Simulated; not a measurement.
# Scatterers in a linear Ag chain

Which defect blocks the current most, and in which spin?

Calculated with an electronic-structure code; DFT LDA, plane waves, PAW; relaxation of a chain's period, in the first sound run; inputs show where later runs differ.

**1. Set-up**

The cell holds 1 atom: 1 Ag. Its edges and angles: a = 7.500 Å, b = 7.500 Å, c = 2.697 Å, α = 90.0°, β = 90.0°, γ = 90.0°. Vacuum lies along a and b. The structure's axis is c.

**2. Relaxation of atoms and period**

Band widths follow the bond lengths, so the chain is relaxed first. The atoms and the third cell vector are free; the box across stays fixed as vacuum. Moments are seeded so that a magnetic state can form if it lies lower. A Fermi-Dirac smearing is set since the result may be a metal. The pressure printed is a third of the stress's trace over the whole box, vacuum included; only the stress along the axis is relaxed.

Input file input.yaml:

```yaml
crystal:
  lattice:
    - [7.5, 0.0, 0.0]
    - [0.0, 7.5, 0.0]
    - [0.0, 0.0, 2.697]
  atoms:
    - { symbol: Ag, position: [0.5, 0.5, 0.0], spin: 0.5 }
magnetization:
  spin_polarized: true
kpoints:
  mp_grid: { grid: [1, 1, 30] }
scf:
  occupations: { method: fermi_dirac, width: 0.05 }
hamiltonian:
  xc: lda
relax:
  cell: { fix: [a, b, alpha, beta, gamma] }
  max_steps: 60
```

Started as:

```sh
> dft run input.yaml --threads 4 --pin off --max-ram 8192MiB --backend cpu --events-out ev --progress --plain --runs-dir out
```

Numbers of over 12 decimals in the logs are rounded to 6 here.

What it wrote:

```text
Engine: dft, aarch64-unknown-linux-gnu
Pseudopotentials: kind: paw
Pseudopotential: Ag, paw, valence charge 19, recommended cutoff 420 eV (normal), Ag.paw
Functional definition: SPW92
  exchange = slater_x
  correlation = pw_c
Crystal: 1 atoms, lattice volume = 151.706 Å³
Basis set: ecut = 420 eV, 3017 PW (Γ)
Bands: 14, of which v1, the nominal top of the filled ones, is band 10 counted from 1 (9 counted from 0)
Symmetry: 16 space group operations
Space group: P4/mmm (ITA 123), of the structure as read, at distance tolerance 5.3e-5 Å
Magnetic group: BNS 123.339 (UNI 999), of the structure as read, at distance tolerance 5.3e-5 Å
k-points: 16 of 30
Non-local potential: Ag, projectors of the file, l = 0: 3, l = 1: 2, l = 2: 2, l = 3: 1
PAW form: soft (Blöchl's): semilocal exchange-correlation on the pseudo side does not see the compensation charge
PAW frozen core: Ag, regenerated for the run's functional, and the local potential with it (the file was generated under x = pbe(κ = 0.804, μ = 0.219515), c = pbe(β = 0.066725))
PAW one-centre angular grid: Ag, 590 points (default); XC on 64 Gauss nodes
Initial density: superposition of atomic densities (neutral atoms: chi_scale 0, normalization atom)
Starting moments: Σ|m| = 0.5 μB on 1 of 1 site
Initial wavefunctions: pseudopotential atomic-orbital guess
Functional: x = slater, c = lda
iter 1 solved again at ethr=7.70e-4 eV; its pass at ethr=3.10e-3 eV (dr2=1.46e-1 eV) is discarded
SCF iter   1: F=—  HF=-7456.080199 eV  |F-HF|=—  |Δ(HF+E_count)|=         —  Δρ=1.58e-2 (↑1.58e-2 ↓7.75e-3)  dr2=1.50e-1  dr2_m=1.80e-1  M=0.013 μB ∫|m|=0.036 μB  β_m=0.30  ethr=7.70e-4  ⟨swp⟩=1.0  Hψ=2907  notcnv=0
preconditioner: auto → Resta (q_TF=auto, 1.930 Å⁻¹)  ε∞=2.6  [insulator: Δε(μ)=0.206 eV  Ē_g=7.850 eV  σ=0.050 eV  W_gap=0.77  n_scr=20 (ndim 8)  ℏωp=10.0 eV  f_vac=0.721  D(μ)=0.31/eV (n_scr^D=0)  ε∞_Penn≈2.6  vacuum switching on, ρ_ref=4.5e-3 e/Å³]
spin=Collinear: Resta preconditioning applied to the charge; magnetization (m = ρ↑ − ρ↓) channel mixes plain (no charge-response kernel on spin).
SCF iter   2: F=—  HF=-7456.062843 eV  |F-HF|=—  |Δ(HF+E_count)|=   1.74e-2  Δρ=9.45e-3 (↑9.45e-3 ↓7.38e-3)  dr2=2.19e-2  dr2_m=9.35e-2  M=0.008 μB ∫|m|=0.026 μB  β_m=0.30  ethr=7.70e-4  ⟨swp⟩=2.3  Hψ=703  notcnv=0
SCF iter   3: F=—  HF=-7456.067465 eV  |F-HF|=—  |Δ(HF+E_count)|=   4.62e-3  Δρ=6.15e-3 (↑5.84e-3 ↓6.15e-3)  dr2=3.84e-3  dr2_m=4.83e-2  M=0.005 μB ∫|m|=0.019 μB  β_m=0.30  ethr=1.15e-4  ⟨swp⟩=2.2  Hψ=768  notcnv=0
SCF iter   4: F=—  HF=-7456.071369 eV  |F-HF|=—  |Δ(HF+E_count)|=   3.90e-3  Δρ=4.24e-3 (↑4.23e-3 ↓4.24e-3)  dr2=1.44e-4  dr2_m=2.49e-2  M=0.003 μB ∫|m|=0.015 μB  β_m=0.30  ethr=2.02e-5  ⟨swp⟩=2.0  Hψ=751  notcnv=0
SCF iter   5: F=—  HF=-7456.073826 eV  |F-HF|=—  |Δ(HF+E_count)|=   2.46e-3  Δρ=3.06e-3 (↑3.06e-3 ↓3.03e-3)  dr2=7.40e-5  dr2_m=1.29e-2  M=0.002 μB ∫|m|=0.011 μB  β_m=0.30  ethr=7.56e-7  ⟨swp⟩=2.0  Hψ=594  notcnv=0
SCF iter   6: F=—  HF=-7456.075083 eV  |F-HF|=—  |Δ(HF+E_count)|=   1.26e-3  Δρ=2.19e-3 (↑2.19e-3 ↓2.19e-3)  dr2=1.50e-6  dr2_m=6.67e-3  M=0.001 μB ∫|m|=0.008 μB  β_m=0.30  ethr=3.90e-7  ⟨swp⟩=2.3  Hψ=671  notcnv=0
SCF iter   7: F=—  HF=-7456.075728 eV  |F-HF|=—  |Δ(HF+E_count)|=   6.45e-4  Δρ=1.58e-3 (↑1.58e-3 ↓1.58e-3)  dr2=6.69e-7  dr2_m=3.46e-3  M=0.001 μB ∫|m|=0.006 μB  β_m=0.30  ethr=7.89e-9  ⟨swp⟩=3.2  Hψ=925  notcnv=0
Mixer restart at iter 7: flushing history
spin-set hold released at iteration 7 (site moments contracting): the magnetisation degrees of freedom join the quasi-Newton model from the next iteration; the mixer history was flushed
SCF iter   8: F=—  HF=-7456.076059 eV  |F-HF|=—  |Δ(HF+E_count)|=   3.31e-4  Δρ=1.14e-3 (↑1.14e-3 ↓1.13e-3)  dr2=3.77e-7  dr2_m=1.79e-3  M=0.001 μB ∫|m|=0.005 μB  β_m=0.65  ethr=3.52e-9  ⟨swp⟩=3.4  Hψ=949  notcnv=0
SCF iter   9: F=—  HF=-7456.076410 eV  |F-HF|=—  |Δ(HF+E_count)|=   3.51e-4  Δρ=1.37e-5 (↑1.25e-5 ↓1.37e-5)  dr2=1.87e-8  dr2_m=2.37e-7  M=-0.000 μB ∫|m|=0.000 μB  β_m=0.82  ethr=5.26e-10  ⟨swp⟩=3.0  Hψ=1909  notcnv=0
SCF iter  10: F=—  HF=-7456.076410 eV  |F-HF|=—  |Δ(HF+E_count)|=   3.97e-7  Δρ=5.37e-6 (↑5.37e-6 ↓3.09e-6)  dr2=1.07e-8  dr2_m=2.36e-8  M=-0.000 μB ∫|m|=0.000 μB  β_m=0.91  ethr=9.86e-11  ⟨swp⟩=3.6  Hψ=1268  notcnv=0
SCF iter  11: F=—  HF=-7456.076410 eV  |F-HF|=—  |Δ(HF+E_count)|=   4.53e-8  Δρ=2.91e-6 (↑2.18e-6 ↓2.91e-6)  dr2=3.23e-8  dr2_m=2.82e-10  M=-0.000 μB ∫|m|=0.000 μB  β_m=0.69  ethr=5.62e-11  ⟨swp⟩=3.5  Hψ=1256  notcnv=0
SCF iter  12: F=—  HF=-7456.076410 eV  |F-HF|=—  |Δ(HF+E_count)|=   9.74e-9  Δρ=1.55e-7 (↑1.55e-7 ↓1.01e-7)  dr2=3.80e-11  dr2_m=1.93e-11  M=-0.000 μB ∫|m|=0.000 μB  β_m=0.84  ethr=5.62e-11  ⟨swp⟩=3.4  Hψ=1213  notcnv=0
SCF iter  13: F=-7456.076410 eV  HF=-7456.076410 eV  |F-HF|=1.82e-12  |Δ(HF+E_count)|=  6.28e-11  Δρ=1.36e-8 (↑1.00e-8 ↓1.36e-8)  dr2=1.08e-12  dr2_m=8.64e-14  M=0.000 μB ∫|m|=0.000 μB  ethr=1.00e-12  ⟨swp⟩=2.0  Hψ=806  notcnv=0
WARN: the starting moments were not kept: the SCF closed with an absolute magnetisation of 8.9e-8 μB, where they sum to 0.5 μB in size (1 site). That is at most 0.1 of that sum. Measured as dr2_m measures the in/out step, that magnetisation stands 3.0e-15 eV from none, at or under the dr2_threshold of 1.0e-7 eV: it is no larger than a step whose dr2_m would equal this threshold. The system may hold no moment; this SC [...]
SCF 1 converged in 13 iterations: F = -7456.076410 eV  dr2 = 1.08e-12
  greatest PAW one-centre occupation: 1.002 electrons in one spin orbital (limit 2), on the Ag atom at site 0 (counted from 0), in its partial waves of l = 0
relax step   1: F+E_penalty+E_count = -7456.07641025 eV  Δ(F+E_penalty+E_count) = +0.000e0 eV  max|allowed force component| = 0.000e0 eV/Å  Δτ_max = 0.0000 Å  P = -0.700 GPa  Ω = 151.706 Å³  fix = [a, b, alpha, beta, gamma]  reactions: a -0.129, b -0.129 GPa  (13 SCF iters, dr2 threshold 1.00e-7 eV, accepted)
Crystal: 1 atoms, lattice volume = 146.841 Å³
Basis set: ecut = 420 eV, 2897 PW (Γ)
Initial density: handed on by an earlier stage of this run
Starting moments: Σ|m| = 0.5 μB on 1 of 1 site; this step starts from the density that it was given
Initial wavefunctions: those handed on with the density
iter 1 solved again at ethr=4.17e-6 eV; its pass at ethr=3.10e-3 eV (dr2=7.92e-4 eV) is discarded
SCF iter   1: F=—  HF=-7456.120402 eV  |F-HF|=—  |Δ(HF+E_count)|=         —  Δρ=6.81e-4 (↑6.81e-4 ↓2.96e-4)  dr2=8.58e-4  dr2_m=1.57e-4  M=0.000 μB ∫|m|=0.001 μB  β_m=0.30  ethr=4.17e-6  ⟨swp⟩=2.0  Hψ=3060  notcnv=0
[...]
SCF iter   3: F=—  HF=-7456.129035 eV  |F-HF|=—  |Δ(HF+E_count)|=   1.16e-5  Δρ=1.85e-4 (↑1.85e-4 ↓1.25e-4)  dr2=2.47e-5  dr2_m=2.03e-5  M=0.000 μB ∫|m|=0.001 μB  β_m=0.60  ethr=8.97e-7  ⟨swp⟩=2.2  Hψ=583  notcnv=0
SCF iter   4: F=—  HF=-7456.129047 eV  |F-HF|=—  |Δ(HF+E_count)|=   1.19e-5  Δρ=1.12e-5 (↑1.12e-5 ↓8.36e-6)  dr2=9.58e-7  dr2_m=4.61e-8  M=0.000 μB ∫|m|=0.000 μB  β_m=0.80  ethr=1.30e-7  ⟨swp⟩=2.2  Hψ=725  notcnv=0
iter 5 did not close the SCF: its close was put off for a magnetic moment that had not settled (scf_convergence_deferred on its scf_iter line)
SCF iter   5: F=-7456.129047 eV  HF=-7456.129047 eV  |F-HF|=8.86e-9  |Δ(HF+E_count)|=   1.91e-7  Δρ=3.12e-6 (↑2.33e-6 ↓3.12e-6)  dr2=4.12e-8  dr2_m=8.20e-10  M=-0.000 μB ∫|m|=0.000 μB  β_m=0.90  ethr=5.26e-10  ⟨swp⟩=4.0  Hψ=1361  notcnv=0
iter 6 did not close the SCF: its close was put off for a magnetic moment that had not settled (scf_convergence_deferred on its scf_iter line)
SCF iter   6: F=-7456.129047 eV  HF=-7456.129047 eV  |F-HF|=2.46e-10  |Δ(HF+E_count)|=   1.73e-8  Δρ=3.38e-7 (↑3.38e-7 ↓2.02e-7)  dr2=1.86e-10  dr2_m=4.46e-11  M=-0.000 μB ∫|m|=0.000 μB  β_m=0.95  ethr=2.17e-10  ⟨swp⟩=1.7  Hψ=1336  notcnv=0
SCF iter   7: F=-7456.129047 eV  HF=-7456.129047 eV  |F-HF|=5.46e-12  |Δ(HF+E_count)|=  2.12e-10  Δρ=3.47e-8 (↑2.51e-8 ↓3.47e-8)  dr2=1.34e-12  dr2_m=6.70e-13  M=-0.000 μB ∫|m|=0.000 μB  ethr=1.00e-12  ⟨swp⟩=1.0  Hψ=1170  notcnv=0
the starting moments were not kept: the SCF closed with an absolute magnetisation of 1.8e-7 μB, where they sum to 0.5 μB in size (1 site). That is at most 0.1 of that sum. Measured as dr2_m measures the in/out step, that magnetisation stands 1.3e-14 eV from none, at or under the dr2_threshold of 1.0e-7 eV: it is no larger than a step whose dr2_m would equal this threshold.
SCF 3 converged in 7 iterations: F = -7456.129047 eV  dr2 = 1.34e-12
relax step   3: F+E_penalty+E_count = -7456.12904711 eV  Δ(F+E_penalty+E_count) = -8.790e-3 eV  max|allowed force component| = 0.000e0 eV/Å  Δτ_max = 0.0000 Å  P = +0.107 GPa  Ω = 141.415 Å³  energy of the carried Pulay correction = +1.936e-4 eV  fix = [a, b, alpha, beta, gamma]  reactions: a -0.130, b -0.130 GPa  (7 SCF iters, dr2 threshold 1.00e-7 eV, accepted)
[...]
relax step   4: F+E_penalty+E_count = -7456.13209602 eV  Δ(F+E_penalty+E_count) = -3.049e-3 eV  max|allowed force component| = 0.000e0 eV/Å  Δτ_max = 0.0000 Å  P = -0.081 GPa  Ω = 143.102 Å³  energy of the carried Pulay correction = +1.611e-4 eV  fix = [a, b, alpha, beta, gamma]  reactions: a -0.130, b -0.130 GPa  (6 SCF iters, dr2 threshold 1.00e-7 eV, accepted)
Initial wavefunctions: pseudopotential atomic-orbital guess (no wavefunctions were taken with the density)
iter 1 solved again at ethr=2.75e-7 eV; its pass at ethr=3.10e-3 eV (dr2=5.22e-5 eV) is discarded
SCF iter   1: F=—  HF=-7456.131873 eV  |F-HF|=—  |Δ(HF+E_count)|=         —  Δρ=2.46e-5 (↑2.46e-5 ↓2.46e-5)  dr2=4.68e-7  dr2_m=5.03e-12  M=0.000 μB ∫|m|=0.000 μB  β_m=0.30  ethr=2.75e-7  ⟨swp⟩=3.0  Hψ=3546  notcnv=0
preconditioner: auto → Resta (q_TF=auto, 1.949 Å⁻¹)  ε∞=2.5  [insulator: Δε(μ)=0.358 eV  Ē_g=8.525 eV  σ=0.050 eV  W_gap=0.95  n_scr=20 (ndim 8)  ℏωp=10.3 eV  f_vac=0.732  D(μ)=0.14/eV (n_scr^D=0)  ε∞_Penn≈2.5  vacuum switching on, ρ_ref=5.3e-3 e/Å³]
spin=Collinear: Resta preconditioning applied to the charge; magnetization (m = ρ↑ − ρ↓) channel mixes plain (no charge-response kernel on spin).
SCF iter   2: F=—  HF=-7456.131881 eV  |F-HF|=—  |Δ(HF+E_count)|=   7.13e-6  Δρ=1.66e-5 (↑1.66e-5 ↓1.66e-5)  dr2=1.94e-7  dr2_m=2.82e-12  M=0.000 μB ∫|m|=0.000 μB  β_m=0.52  ethr=2.46e-9  ⟨swp⟩=2.6  Hψ=722  notcnv=0
SCF iter   3: F=—  HF=-7456.131881 eV  |F-HF|=—  |Δ(HF+E_count)|=   6.74e-8  Δρ=4.19e-6 (↑4.19e-6 ↓4.18e-6)  dr2=1.18e-8  dr2_m=3.11e-13  M=0.000 μB ∫|m|=0.000 μB  β_m=0.54  ethr=1.02e-9  ⟨swp⟩=2.0  Hψ=714  notcnv=0
SCF iter   4: F=—  HF=-7456.131881 eV  |F-HF|=—  |Δ(HF+E_count)|=   5.61e-9  Δρ=3.85e-7 (↑3.84e-7 ↓3.85e-7)  dr2=1.62e-10  dr2_m=1.56e-14  M=0.000 μB ∫|m|=0.000 μB  β_m=0.74  ethr=6.19e-11  ⟨swp⟩=2.0  Hψ=736  notcnv=0
SCF iter   5: F=-7456.131881 eV  HF=-7456.131881 eV  |F-HF|=1.82e-12  |Δ(HF+E_count)|=  6.73e-11  Δρ=2.03e-8 (↑1.97e-8 ↓2.03e-8)  dr2=6.55e-13  dr2_m=4.99e-16  M=0.000 μB ∫|m|=0.000 μB  ethr=1.00e-12  ⟨swp⟩=3.6  Hψ=1885  notcnv=0
the starting moments were not kept: the SCF closed with an absolute magnetisation of 5.7e-9 μB, where they sum to 0.5 μB in size (1 site). That is at most 0.1 of that sum. Measured as dr2_m measures the in/out step, that magnetisation stands 1.4e-17 eV from none, at or under the dr2_threshold of 1.0e-11 eV: it is no larger than a step whose dr2_m would equal this threshold.
SCF 5 converged in 5 iterations: F = -7456.131881 eV  dr2 = 6.55e-13
relax step   5: F+E_penalty+E_count = -7456.13188061 eV  Δ(F+E_penalty+E_count) = +2.154e-4 eV  max|allowed force component| = 0.000e0 eV/Å  Δτ_max = 0.0000 Å  P = -0.080 GPa  Ω = 143.102 Å³  fix = [a, b, alpha, beta, gamma]  reactions: a -0.130, b -0.130 GPa  stress off target by 1.86e-2 GPa on what of the cell is left free  SCF on the basis re-selected at this cell (its energy is not comparable with the rows above)  (5 SCF iters)
basis re-selected at this cell: Δ(F+E_penalty+E_count) = +2.154e-4 eV, ΔP = +0.001 GPa vs the last step (what re-selecting the basis moved, of the pressure what is left beyond the Pulay correction that the steps carried, after the strain that the cell walked since its last selection, with what the two solves' SCF thresholds leave and, on support functions, any second-order correction that the steps lacked; it is no measure of the basis error at this ecutwfc). The dense FFT grid was sized anew with the basis: this SCF ran on 54×54×18 points, the steps before it on 54×54×20, so part of this shift can come from that change (see relax.cell in the input reference). [rest of the remark cut]
SCF converged after 5 iterations
Magnetization: 0.0000 μB (9.5000 up, 9.5000 down)
Absolute magnetization: 0.0000 μB (∫|ρ↑−ρ↓|, with the PAW one-centre terms)
Spin contamination: 0.0000 ħ² per cell (⟨S²⟩ above its minimum at these occupations)
Per-site moments (μB) at R_I (Å): [(-1.1593683715379085e-9, 1.049414)]
Free energy (F): -7456.131881 eV
Harris-Foulkes:  -7456.131881 eV  (|F-HF|=1.82e-12)
Internal energy: -7456.130209 eV  (E = F + TS)
E sigma→0 (E₀):  -7456.131045 eV
Entropy (-TS):   -0.001671 eV (-1.671 meV/atom)
Fermi energy:    -2.930117 eV
--- Per-component energies (eV) ---
  E_band       = -587.114921
  E_kinetic    = 528.867679
  E_local      = -6273.860220  (includes V_loc(G=0)·N_el)
  E_nonlocal   = 88.576508
  E_hartree    = 2859.163376
  E_xc         = -181.036814
  E_vxc        = -231.151123  (∫ρ·V_xc dr)
  E_paw        = -3772.982172  (= ΣΔE_a)
  E_vpaw       = -417.874811  (= ΣTr[D̂ρ^β])
  E_aug_tail   = 0.000256  (compensation charges beyond the density's cutoff)
  E_ewald      = -705.583630
  E_core_change = 0.724807  (= ΣΔE_core)
  E_smearing   = -0.001671  (= −TS)
  E_closure    = -0.000000  (closes the sum)
  Σ components = -7456.131881   (vs F -7456.131881, Δ=0.00e0)
--- Forces (eV/Å), atoms counted from 1 ---
  atom   1  Ag    -0.00000000    -0.00000000     0.00000000
  max |Σ_I F_I| component: 5.05e-29 eV/Å
--- Stress (GPa, compression-positive) ---
       -0.129554      -0.000000       0.000000
       -0.000000      -0.129554      -0.000000
        0.000000      -0.000000       0.018643
  P = ⅓ Tr σ = -0.0802 GPa (-0.802 kbar)
--- Relaxed structure (4 steps of the walk, 4 accepted, 1 SCFs on fresh bases) ---
  F+E_penalty+E_count = -7456.13188061 eV   max|allowed force component| = 0.000e0 eV/Å   (the final SCF, on the basis selected at the relaxed cell)
  cell:  # Å, volume = 143.1020 Å³
    - [7.5, 0, 0]
    - [0, 7.5, 0]
    - [0, 0, 2.544035]
  atoms:
    - { symbol: Ag, position: [0.5, 0.5, 0.0] }
```

Elapsed: 5.1 s, on 4 threads of Arm Neoverse V2, shared host; peak memory 0.37 GiB.

Step by step:

| step | energy less that of the first step (eV) | largest force component (eV/Å) | pressure (GPa) | volume (Å³) |
| --- | --- | --- | --- | --- |
| 1 | 0.0000 | 0.0000 | -0.70 | 151.71 |
| 2 | -0.0438 | 0.0000 | -0.41 | 146.84 |
| 3 | -0.0526 | 0.0000 | 0.11 | 141.41 |
| 4 | -0.0557 | 0.0000 | -0.08 | 143.10 |
| 5* | -0.0555 | 0.0000 | -0.08 | 143.10 |

Relaxation steps marked * repeat the geometry before them on a plane-wave basis chosen anew for their cell, so energy and pressure can jump there.

| cell as run | before | after | change |
| --- | --- | --- | --- |
| c (Å) | 2.697 | 2.544 | -5.7 % |

The relaxed structure:

```
Ag
1.0
     7.50000    0.00000    0.00000
     0.00000    7.50000    0.00000
     0.00000    0.00000    2.54403
Ag
1
Cartesian
  3.7500 3.7500 0.0000
```

This step gave:

* energy at zero smearing: -7456.1310 eV
* cell length along the wire: 2.544 Å

The cell's length comes to 2.544 Å with no moment.

**3. Bands of the perfect wire**

This step: DFT LDA, plane waves, PAW; channels and complex bands of a perfect chain.

At the relaxed period the Bloch states of the perfect chain are found at each energy: those that move forward count the open channels, and those that decay describe how a disturbance dies away inside the wire itself. An energy step of 0.035 eV is under the 0.039 eV that the program asks for its thermal average at 300 K.

Input file input.yaml:

```yaml
crystal:
  lattice:
    - [7.5, 0.0, 0.0]
    - [0.0, 7.5, 0.0]
    - [0.0, 0.0, 2.544034677]
  atoms:
    - { symbol: Ag, position: [0.5, 0.5, 0.0] }
kpoints:
  mp_grid: { grid: [1, 1, 32] }
scf:
  occupations: { method: fermi_dirac, width: 0.05 }
hamiltonian:
  xc: lda
output:
  transmission:
    e_range: [-2, 2]
    de: 0.035
    kmesh: [1, 1]
    reduced_basis: true
    leads: [[0, 0]]
```

What it wrote:

```text
[...]
Crystal: 1 atoms, lattice volume = 143.102 Å³
Basis set: ecut = 420 eV, 2817 PW (Γ)
Bands: 14, of which v1, the nominal top of the filled ones, is band 10 counted from 1 (9 counted from 0)
Symmetry: 16 space group operations
[...]
k-points: 17 of 32
[...]
SCF iter   1: F=—  HF=-7456.128379 eV  |F-HF|=—  |Δ(HF+E_count)|=         —  Δρ=2.40e-3  dr2=6.98e-3  ethr=1.77e-3  ⟨swp⟩=5.3  Hψ=1214  notcnv=0
[...]
SCF iter   6: F=-7456.130395 eV  HF=-7456.130395 eV  |F-HF|=2.00e-10  |Δ(HF+E_count)|=   3.94e-9  Δρ=9.43e-7  dr2=9.52e-10  ethr=1.79e-10  ⟨swp⟩=3.1  Hψ=779  notcnv=0
SCF 1 converged in 6 iterations: F = -7456.130395 eV  dr2 = 9.52e-10
[...]
transmission: 4 of 24 steps passed
transmission: 8 of 24 steps passed
[...]
transmission: 24 of 24 steps passed
SCF converged after 6 iterations
Free energy (F): -7456.130395 eV
[...]
Internal energy: -7456.125928 eV  (E = F + TS)
E sigma→0 (E₀):  -7456.128161 eV
Entropy (-TS):   -0.004467 eV (-4.467 meV/atom)
Fermi energy:    -2.938853 eV
[...]
--- Band table (eV; the first three rows and the last of 17) ---
  k-point 0: bands = [... 6 lower, -5.7035, -4.5959, -4.5959, -4.1162, 0.4075, 0.4075, 2.1418, 3.2732]
  k-point 1: bands = [... 6 lower, -5.6996, -4.6253, -4.6253, -4.0997, 0.4452, 0.4452, 2.1634, 3.2949]
  k-point 2: bands = [... 6 lower, -5.6880, -4.7101, -4.7101, -4.0498, 0.5557, 0.5557, 2.2283, 3.3601]
  k-point 16: bands = [... 6 lower, -5.2851, -5.2846, -4.4017, 1.2075, 3.5214, 6.0699, 6.0699, 7.6170]
--- Transmission ---
  basis      : 497 plane waves across, 4 finite elements along
  points     : 1, standing for a mesh of 1 x 1
  filling    : by the input's occupations and mesh, since the crystals that have channels conduct as metals do. If one of these is a semiconductor, that mesh has misplaced its level
  energies   : 115 from -2.000000 to 1.990000 eV about the Fermi level, 0.035000 eV apart; the leads are filled to 0.000000 eV, and channels, transmission and decay are at -0.005000 eV
  crystal 0  : Ag1, at the sites [0, 0], period 2.5440 Å: whole cells are its period
    offset         : up to 0.0000 Å between an atom of the period and one for which it stands
    filled         : 0.3 meV under the level at which it is neutral
    channels       : 1.000000e0 a spin
    conductance    : 1.3774e14 S/m² at 300 K; may be off by some 0.0 % by where its bands' edges are placed, 0.0 % from the distance to neutral
```

Run time: 7.6 s. Hardware: 4 threads; peak memory 0.42 GiB; 27 s of CPU time.

This step gave:

```
energy at zero smearing                                  : -7456.1282 eV
channels at the energy nearest the Fermi level, one spin : 1
conductance of the lead as this run defines it           : 1.0000 G₀
band gap                                                 : 0 eV
```

Open channels of the lead, one spin against energy, zero at the Fermi level:

| energy (eV) | open channels of the lead, one spin |
| --- | --- |
| -2.000 | 3 |
| -1.790 | 3 |
| -1.615 | 1 |
| -1.405 | 0 |
| -1.195 | 0 |
| -0.985 | 1 |
| -0.810 | 1 |
| -0.600 | 1 |
| -0.390 | 1 |
| -0.215 | 1 |
| -0.005 | 1 |
| 0.205 | 1 |
| 0.415 | 1 |
| 0.590 | 1 |
| 0.800 | 1 |
| 1.010 | 1 |
| 1.185 | 1 |
| 1.395 | 1 |
| 1.605 | 1 |
| 1.815 | 1 |

The slowest values at each energy, most degenerate partners merged, listed up to 1.5 1/Å. Table of Im kz of the slowest decaying states by energy, zero at the Fermi level:

| energy (eV) | decay 1 (Å⁻¹) | decay 2 (Å⁻¹) | decay 3 (Å⁻¹) | decay 4 (Å⁻¹) |
| --- | --- | --- | --- | --- |
| -2.0000 | 0.553 | 0.624 | 0.624 | 1.40 |
| -1.7550 | 0.462 | 0.767 | 0.767 | 1.37 |
| -1.5100 | 0.168 | 0.349 | 0.867 | 0.867 |
| -1.2650 | 0.178 | 0.207 | 0.264 | 0.943 |
| -0.9850 | 0.322 | 0.332 | 1.01 | 1.01 |
| -0.7400 | 0.373 | 0.397 | 1.06 | 1.06 |
| -0.4950 | 0.404 | 0.459 | 1.10 | 1.10 |
| -0.2500 | 0.427 | 0.513 | 1.14 | 1.14 |
| -0.0050 | 0.444 | 0.560 | 1.17 | 1.17 |
| 0.2400 | 0.456 | 0.602 | 1.16 | 1.20 |
| 0.4850 | 0.462 | 0.639 | 1.13 | 1.19 |
| 0.7650 | 0.465 | 0.676 | 1.09 | 1.17 |
| 1.0100 | 0.462 | 0.705 | 1.06 | 1.15 |
| 1.2550 | 0.455 | 0.731 | 1.03 | 1.13 |
| 1.5000 | 0.444 | 0.754 | 0.996 | 1.11 |
| 1.7450 | 0.427 | 0.775 | 0.961 | 1.09 |

By hand: the program gives 1.3774 × 10^14 S/m² over the cell's cross-section of 56.25 Å² = 5.625 × 10^-19 m², so one cell conducts 7.748 × 10^-5 S. Divided by G0 = 2e²/h = 7.748 × 10^-5 S this is 1.000 G0, a resistance of 12.9 kΩ.

At the computed energy nearest the Fermi level there are 1 channel a spin, and the thermal average gives 1.000 G₀.

(Continued in part 2 of 6.)

[Logs are printed without paths, hosts, clocks, repeated set-up lines and the standing remarks that a program may print on its own settings, such as how far it seeks lower states.]

[Hosts, paths, dates, database ids (printed as entryN), source tags and the programs' standing remarks are cut or masked in the printed files.]
